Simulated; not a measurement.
# Sc on Ag(111): change of the work function, part 2 of 3

Aim: the work function of Ag(111) at several coverages of Sc (fcc site), and the dipole that each adsorbate carries.

Plane-wave DFT, PBE-D3(BJ), built-in PAW.

So far, work function, upper face (eV): step 2 (the clean slab) 4.46; step 3 (37 atoms, coverage 0.111 ML, cell 3x3) 3.02.

### Step 4. Adsorbate added, k-mesh 6×6×1, coverage 0.25 ML

System of this step: Sc/Ag(111). The cell holds 17 atoms: 16 Ag and 1 Sc. Cell: a = 5.784 Å, b = 5.784 Å, c = 27.895 Å, α = 90.0°, β = 90.0°, γ = 60.0°. Vacuum lies along c.

Another coverage, to see how the dipoles act on each other as their distance changes.

File input.yaml:

```yaml
crystal:
  lattice:
    - [5.7841334702, 1.0e-10, 0.0]
    - [2.892066735, 5.0092065241, 0.0]
    - [0.0, 0.0, 27.8949877847]
  atoms:
    - { symbol: Ag, position: [0.0, 0.0, 0.322638607] }
    - { symbol: Ag, position: [0.1666666667, 0.1666666667, 0.407290467] }
    - { symbol: Ag, position: [0.3333333333, 0.3333333333, 0.4905142769] }
    - { symbol: Ag, position: [0.0, 0.0, 0.5750100265] }
    - { symbol: Ag, position: [0.0, 0.5, 0.322638607] }
    - { symbol: Ag, position: [0.1666666667, 0.6666666667, 0.407290467] }
    - { symbol: Ag, position: [0.3333333333, 0.8333333333, 0.4905142769] }
    - { symbol: Ag, position: [0.0, 0.5, 0.5750100265] }
    - { symbol: Ag, position: [0.5, 0.0, 0.322638607] }
    - { symbol: Ag, position: [0.6666666667, 0.1666666667, 0.407290467] }
    - { symbol: Ag, position: [0.8333333333, 0.3333333333, 0.4905142769] }
    - { symbol: Ag, position: [0.5, 0.0, 0.5750100265] }
    - { symbol: Ag, position: [0.5, 0.5, 0.322638607] }
    - { symbol: Ag, position: [0.6666666667, 0.6666666667, 0.407290467] }
    - { symbol: Ag, position: [0.8333333333, 0.8333333333, 0.4905142769] }
    - { symbol: Ag, position: [0.5, 0.5, 0.5750100265] }
    - { symbol: Sc, position: [0.1666666667, 0.1666666667, 0.677361393] }
kpoints:
  mp_grid: { grid: [6, 6, 1] }
hamiltonian:
  xc: pbe
  dispersion: d3bj
scf:
  occupations: { method: fermi_dirac, width: 0.1 }
  convergence: { dr2_threshold: 1.0e-08 }
efield:
  axis: 3
  dipole_correction: true
  ramp_position: 0.97
  ramp_width: 0.06
relax:
  f_tol: 0.02
  max_steps: 60
  constraints: [{ sites: [0, 1, 4, 5, 8, 9, 12, 13] }]
output:
  bader: true
  dos: { projected: true, e_range: [-8, 4] }
  write_potential: true
  write_density: true
  volumetric_format: npy
  elf: true
```

Started as:

```
dft run input.yaml --threads 4 --pin off --max-ram 12288MiB --backend cpu --events-out ev --progress --plain --runs-dir out
```

Wall time 4.5 min (4 threads of Arm Neoverse V1, shared host); peak memory 3.5 GiB; 18 min of CPU time.

Step by step:

| step | energy less that of the first step (eV) | largest force component (eV/Å) |
| --- | --- | --- |
| 1 | 0.0000 | 1.6143 |
| 2 | -0.3565 | 1.5779 |
| 3 | -0.6873 | 1.2692 |
| 4 | -0.8954 | 0.5914 |
| 5 | -0.9794 | 0.1492 |
| 6 | -0.9978 | 0.1130 |
| 7 | -0.9991 | 0.0049 |

Forces are held to the 6 operations that the run works with; a distortion that breaks them can't arise in this run.

The atoms that moved most (Å):

```csv
atom,dx,dy,dz,length
Sc17,0.000,0.000,-0.818,0.818
Ag16,0.000,0.000,0.350,0.350
Ag4,-0.038,-0.022,-0.022,0.049
Ag12,0.038,-0.022,-0.022,0.049
Ag8,0.000,0.044,-0.022,0.049
Ag15,0.000,0.000,-0.037,0.037
Ag11,-0.014,0.008,0.032,0.036
Ag7,0.000,-0.016,0.032,0.036
```

The relaxed structure:

```cif
data_structure
_symmetry_space_group_name_H-M 'P 1'
_symmetry_Int_Tables_number 1
_cell_length_a 5.7841
_cell_length_b 5.7841
_cell_length_c 27.8950
_cell_angle_alpha 90.000
_cell_angle_beta 90.000
_cell_angle_gamma 60.000
_cell_volume 808.23
loop_
_atom_site_label
_atom_site_type_symbol
_atom_site_fract_x
_atom_site_fract_y
_atom_site_fract_z
_atom_site_occupancy
Ag1 Ag 0.00000 0.00000 0.32264 1
Ag2 Ag 0.16667 0.16667 0.40729 1
Ag3 Ag 0.33496 0.33496 0.49168 1
Ag4 Ag 0.99559 0.99559 0.57422 1
Ag5 Ag 0.00000 0.50000 0.32264 1
Ag6 Ag 0.16667 0.66667 0.40729 1
Ag7 Ag 0.33496 0.83009 0.49168 1
Ag8 Ag 0.99559 0.50881 0.57422 1
Ag9 Ag 0.50000 0.00000 0.32264 1
Ag10 Ag 0.66667 0.16667 0.40729 1
Ag11 Ag 0.83009 0.33496 0.49168 1
Ag12 Ag 0.50881 0.99559 0.57422 1
Ag13 Ag 0.50000 0.50000 0.32264 1
Ag14 Ag 0.66667 0.66667 0.40729 1
Ag15 Ag 0.83333 0.83333 0.48919 1
Ag16 Ag 0.50000 0.50000 0.58757 1
Sc17 Sc 0.16667 0.16667 0.64805 1
```

This step gave:

```
energy at zero smearing        : -123588.0135 eV
work function, upper face      : 2.647 eV
work function, lower face      : 4.488 eV
dipole along the normal        : 0.2947 e·Å
step between the vacuum levels : -1.840 eV
```

Running mean over 2.361 Å of the planar mean; the ramp of the sawtooth is left out. The electron's electrostatic potential energy less the Fermi level by z:

| z (Å) | electron's electrostatic potential energy less the Fermi level (eV) |
| --- | --- |
| 3.5 | 4.49 |
| 4.0 | 4.49 |
| 4.5 | 4.49 |
| 5.0 | 4.48 |
| 5.5 | 4.47 |
| 6.0 | 4.41 |
| 6.5 | 4.23 |
| 7.0 | 3.52 |
| 7.5 | 1.24 |
| 8.0 | -2.20 |
| 8.5 | -4.88 |
| 9.0 | -5.81 |
| 9.5 | -5.97 |
| 10.0 | -6.02 |
| 10.5 | -6.05 |
| 11.0 | -6.09 |
| 11.5 | -6.11 |
| 12.0 | -6.17 |
| 12.5 | -6.20 |
| 13.0 | -6.13 |
| 13.5 | -6.04 |
| 14.0 | -5.99 |
| 14.5 | -5.84 |
| 15.0 | -5.69 |
| 15.5 | -5.75 |
| 16.0 | -5.99 |
| 16.5 | -5.98 |
| 17.0 | -4.97 |
| 17.5 | -2.85 |
| 18.0 | -1.03 |
| 18.5 | -0.338 |
| 19.0 | 0.282 |
| 19.5 | 1.28 |
| 20.0 | 2.03 |
| 20.5 | 2.38 |
| 21.0 | 2.53 |
| 21.5 | 2.60 |
| 22.0 | 2.63 |
| 22.5 | 2.64 |
| 23.0 | 2.64 |
| 23.5 | 2.65 |
| 24.0 | 2.65 |
| 24.5 | 2.65 |

The density of states has structure finer than the step of the table below, so its rows give means over 0.25 eV, whole bins alone (the curve runs from -8 to 1.98 eV). Peaks (eV: height): -4.870: 82.8, -4.630: 115, -4.540: 73.9, -3.850: 80.8, -3.670: 77.3, -3.220: 69.7, -3.070: 80.1.

Density of states against energy, zero at the Fermi level; means over each step:

energy (eV), density of states (states/eV a cell) and a bar:
```
    -7.75          0 
    -7.50          0 
    -7.25          1 #
    -7.00          1 #
    -6.75          1 #
    -6.50          3 #
    -6.25         13 ######
    -6.00         37 ##################
    -5.75         50 ########################
    -5.50         44 #####################
    -5.25         37 ##################
    -5.00         42 ####################
    -4.75         62 ##############################
    -4.50         59 ############################
    -4.25         43 ####################
    -4.00         49 ########################
    -3.75         56 ###########################
    -3.50         56 ###########################
    -3.25         49 #######################
    -3.00         57 ###########################
    -2.75         10 #####
    -2.50          3 #
    -2.25          3 ##
    -2.00          6 ###
    -1.75          4 ##
    -1.50          2 #
    -1.25          6 ###
    -1.00          5 ###
    -0.75          5 ##
    -0.50          4 ##
    -0.25          7 ####
     0.00          9 ####
     0.25         16 ########
     0.50         14 #######
     0.75         13 ######
     1.00         11 ######
     1.25          6 ###
     1.50          8 ####
     1.75          7 ###
```

Projected DOS per atom over height of the atomic layer and energy from the Fermi level. Layers: Ag4 Ag4 Ag4 Ag4 Sc from below.

Ten even steps from '0' (0.0 states/eV) to '9' (9.2 states/eV), each cell a mean:
```
00000
00001
00007
00009
00002
00001
00000
00000
00000
00000
11100
43320
42330
42230
34340
22230
23230
13320
00000
00000
00000
00000
```
Columns: height of the atomic layer (Å) from 9 to 18.1 (not evenly spaced); rows upwards: energy from the Fermi level (eV) from -7.96 to 1.95.

Electrostatic potential energy in the ca plane at fractional y = 0.167, with atoms of Ag and Sc within 0.2 Å of it. With pseudopotentials it is smooth inside the atoms' cores, unlike the true potential.

Ten even steps from '0' (-33 eV) to '9' (7 eV), each cell a mean:
```
57999889998655789755689888889999999999999999
57999889998655789755689999999999999999999999
78997546899877899877899999999999999999999999
99984101589989999999999999999999999999999999
99972000389999999999999999999999999999999999
99973000489999999999999999999999999999999999
88986324799888999988899999999999999999999999
68998778998756899866799999999999999999999999
57999999998645788755689988899999999999999999
68998778999766899866788766789999999999999999
89986323799888999988887412478999999999999999
99973000489999999999985000158999999999999999
99972000389999999999984000058899999999999999
89984102589999999999986100268999999999999999
78997546899877899877888644678999999999999999
```
Columns run along c (16.0 Å, from fractional 0.33 to 0.90 of the cell; values clipped at the 3rd and 97th percentile), rows up along a (5.8 Å). Atoms in or near the plane, at fractional coordinates: Ag at (0.41, 0.17), Ag at (0.41, 0.67), Sc at (0.65, 0.17).

ELF in the ca plane at fractional y = 0.167, with atoms of Ag and Sc within 0.2 Å of it. It is the smooth field of the valence electrons, not physical close to the nuclei.

Ten even steps from '0' (0.00) to '9' (0.81), each cell a mean:
```
42212222222344222233333210002455421000000000
42212222222344222234323321112333210000000000
22212443222232222222223333222111000000000000
22224776322222222222222222211000000000000000
22236897522222222222222222110000000000000000
22225887422222222222222222110000000000000000
22223565322222222222222332211110000000000000
32212222222233222233323332222222100000000000
42212222222344222234323311012344321000000000
32212222222233222233332122101356542100000000
22223565322222222222222578611367753200000000
22225897422222212222323856841258764210000000
22236897522222212223314834841258864210000000
22224776322222222222322788831267764210000000
22212343222222222222232255311367643100000000
```
Columns run along c (16.0 Å, from fractional 0.33 to 0.90 of the cell), rows up along a (5.8 Å). Atoms in or near the plane, at fractional coordinates: Ag at (0.41, 0.17), Ag at (0.41, 0.67), Sc at (0.65, 0.17).

Valence density in the ca plane at fractional y = 0.167, with atoms of Ag and Sc within 0.2 Å of it. It is the smooth field of the valence electrons, not physical close to the nuclei.

Values in e/Å³, 8 rows by 16 columns, each cell a mean:
```
 1  0  0  0  1  0  1  1  0  0  0  0  0  0  0  0
 0  1  3  0  0  0  0  0  0  0  0  0  0  0  0  0
 0  3 13  1  0  0  0  0  0  0  0  0  0  0  0  0
 0  1  3  0  0  0  0  0  0  0  0  0  0  0  0  0
 1  0  0  0  1  0  1  1  0  0  0  0  0  0  0  0
 0  1  3  0  0  0  0  0  1  1  0  0  0  0  0  0
 0  3 13  1  0  0  0  0  3  4  0  0  0  0  0  0
 0  1  4  0  0  0  0  0  1  1  0  0  0  0  0  0
```
Columns run along c (16.0 Å, from fractional 0.33 to 0.90 of the cell), rows up along a (5.8 Å). Atoms in or near the plane, at fractional coordinates: Ag at (0.41, 0.17), Ag at (0.41, 0.67), Sc at (0.65, 0.17).

The relaxation took 7 steps and lowered the energy by 1.00 eV; the largest force on the free atoms ends at 0.0049 eV/Å.

By hand: a sheet of dipoles makes a step −p/(ε₀A) in the electron's potential. With e/ε₀ = 180.95 V·Å, p = 0.2947 e·Å and A = 28.97 Å², that is −180.95 × (0.2947) / 28.97 = -1.840 eV, and the two vacuum levels of the run differ by -1.840 eV.

The covered face has 2.65 eV, -1.81 eV against the clean one; the bare back face has moved by +0.03 eV, a measure of how thin the slab is.

### Step 5. Work function against coverage

This step: plane-wave DFT, PBE-D3(BJ), built-in PAW; work function against coverage.

The runs are now put side by side.

Numbers from this step:

- work function of the clean face: 4.456 eV
- largest change of the work function: -1.809 eV

Table of work function of the covered face by coverage:

```
coverage (adsorbates/nm²)  work function of the covered face (eV)
                     0.00                                    4.46
                     1.53                                    3.02
                     3.45                                    2.65
```

The dipole per adsorbate comes from the change of the cell's dipole. Coverage, by row:

```
coverage (1/nm²)  coverage (ML)  work function (eV)  change (eV)  dipole per adsorbate, positive end outwards (debye)  mean height of the added atoms over the highest substrate atom (Å)
           1.534         0.1111               3.015       -1.441                                                2.419                                                               1.923
           3.451           0.25               2.647       -1.809                                                1.415                                                               1.687
```

### Step 6. The slab at 0.25 ML, atoms frozen

This step: plane-wave DFT, PBE-D3(BJ), built-in PAW.

To see where the charge goes, the covered slab, the bare substrate and the adsorbate layer are each run at the same frozen positions and on the same grid.

File input.yaml:

```yaml
crystal:
  lattice:
    - [5.7841334702, 1.0e-10, 0.0]
    - [2.892066735, 5.0092065241, 0.0]
    - [0.0, 0.0, 27.8949877847]
  atoms:
    - { symbol: Ag, position: [0.0, 0.0, 0.322638607] }
    - { symbol: Ag, position: [0.1666666667, 0.1666666667, 0.407290467] }
    - { symbol: Ag, position: [0.3349561761, 0.3349561761, 0.4916773359] }
    - { symbol: Ag, position: [-0.0044065619, -0.0044065619, 0.574217728] }
    - { symbol: Ag, position: [0.0, 0.5, 0.322638607] }
    - { symbol: Ag, position: [0.1666666667, 0.6666666667, 0.407290467] }
    - { symbol: Ag, position: [0.3349561761, 0.8300876477, 0.4916773359] }
    - { symbol: Ag, position: [-0.0044065619, 0.5088131238, 0.574217728] }
    - { symbol: Ag, position: [0.5, 0.0, 0.322638607] }
    - { symbol: Ag, position: [0.6666666667, 0.1666666667, 0.407290467] }
    - { symbol: Ag, position: [0.8300876477, 0.3349561761, 0.4916773359] }
    - { symbol: Ag, position: [0.5088131238, -0.0044065619, 0.574217728] }
    - { symbol: Ag, position: [0.5, 0.5, 0.322638607] }
    - { symbol: Ag, position: [0.6666666667, 0.6666666667, 0.407290467] }
    - { symbol: Ag, position: [0.8333333333, 0.8333333333, 0.4891865632] }
    - { symbol: Ag, position: [0.5, 0.5, 0.5875652626] }
    - { symbol: Sc, position: [0.1666666667, 0.1666666667, 0.6480468462] }
kpoints:
  mp_grid: { grid: [6, 6, 1] }
hamiltonian:
  xc: pbe
  dispersion: d3bj
scf:
  occupations: { method: fermi_dirac, width: 0.1 }
  convergence: { dr2_threshold: 1.0e-08 }
efield:
  axis: 3
  dipole_correction: true
  ramp_position: 0.97
  ramp_width: 0.06
output:
  write_potential: true
  write_density: true
  volumetric_format: npy
```

The job ended after 47 s (4 threads; peak memory 3.3 GiB).

This step gave:

```yaml
work_function_upper_face: 2.648 eV
work_function_lower_face: 4.487 eV
dipole_along_the_normal: 0.2945 e·Å
step_between_the_vacuum_levels: -1.839 eV
```

The work function of the upper face is 2.65 eV.

### Step 7. The substrate of the 0.25 ML cell alone

System of this step: Sc/Ag(111), substrate alone, atoms held. The cell holds 16 atoms: 16 Ag. Its edges and angles: a = 5.784 Å, b = 5.784 Å, c = 27.895 Å, α = 90.0°, β = 90.0°, γ = 60.0°. Vacuum lies along c.

The second part, atoms unmoved.

input.yaml: that of step 6 with these lines changed.

```diff
@@ -22,3 +22,2 @@
     - { symbol: Ag, position: [0.5, 0.5, 0.5875652626] }
-    - { symbol: Sc, position: [0.1666666667, 0.1666666667, 0.6480468462] }
 kpoints:
```

Elapsed: 40 s, on 4 threads; peak memory 3.1 GiB; 2.7 min of CPU time.

This step gave:

```yaml
energy_at_zero_smearing: -121453.1090 eV
work_function_upper_face: 4.464 eV
dipole_along_the_normal: -0.001359 e·Å
```

The work function of the upper face is 4.46 eV.

### Step 8. The adsorbate layer of the 0.25 ML cell alone

System of this step: Sc/Ag(111), adsorbate layer alone, atoms held. The cell holds 1 atom: 1 Sc. Cell: a = 5.784 Å, b = 5.784 Å, c = 27.895 Å, α = 90.0°, β = 90.0°, γ = 60.0°. Vacuum lies along c.

The third part; a free layer of atoms may carry a moment, so spin is on.

input.yaml, the sections that differ from step 7:

```yaml
crystal:
  lattice:
    - [5.7841334702, 1.0e-10, 0.0]
    - [2.892066735, 5.0092065241, 0.0]
    - [0.0, 0.0, 27.8949877847]
  atoms:
    - { symbol: Sc, position: [0.1666666667, 0.1666666667, 0.6480468462], spin: 1.0 }
magnetization:
  spin_polarized: true
# kpoints, hamiltonian, scf, efield, output: as in step 7
```

Wall time 84 s (4 threads); peak memory 1.4 GiB.

This step gave:

```yaml
energy_at_zero_smearing: -2131.9151 eV
total_moment: 1.230 μB
site_moments: 1.207 μB
work_function_upper_face: 3.527 eV
dipole_along_the_normal: -6.18e-7 e·Å
```

Site moment by atom:

```
atom  site moment (μB)
 Sc1              1.21
```

The free layer carries a moment of 1.2 μB a cell.

### Step 9. Density difference at 0.25 ML

This step: plane-wave DFT, PBE-D3(BJ), built-in PAW; density difference on adsorption.

The densities of the parts are taken from that of the whole and averaged over planes; the first moment of what is left gives the step in the potential.

This step gave:

```yaml
largest_charge_moved: 0.009932 e/Å²
potential_step_from_the_moved_charge: -1.849 eV
```

(Part 2 of 3 ends here.)

[Logs are printed without paths, hosts, clocks, repeated set-up lines and the standing remarks that a program may print on its own settings, such as how far it seeks lower states.]

[Hosts, paths, dates, database ids (printed as entryN), source tags and the programs' standing remarks are cut or masked in the printed files.]

[Maps of the electrostatic potential energy from the program leave out the sawtooth potential of an applied field or a dipole correction, so their vacuum need not be flat; planar profiles and work functions include it.]

[The density of states shown here was stored with 400 of the rows of the run's finer table, so its peaks can read low, often by over a quarter, or be missed, and its means over a window can be off by a tenth or more.]
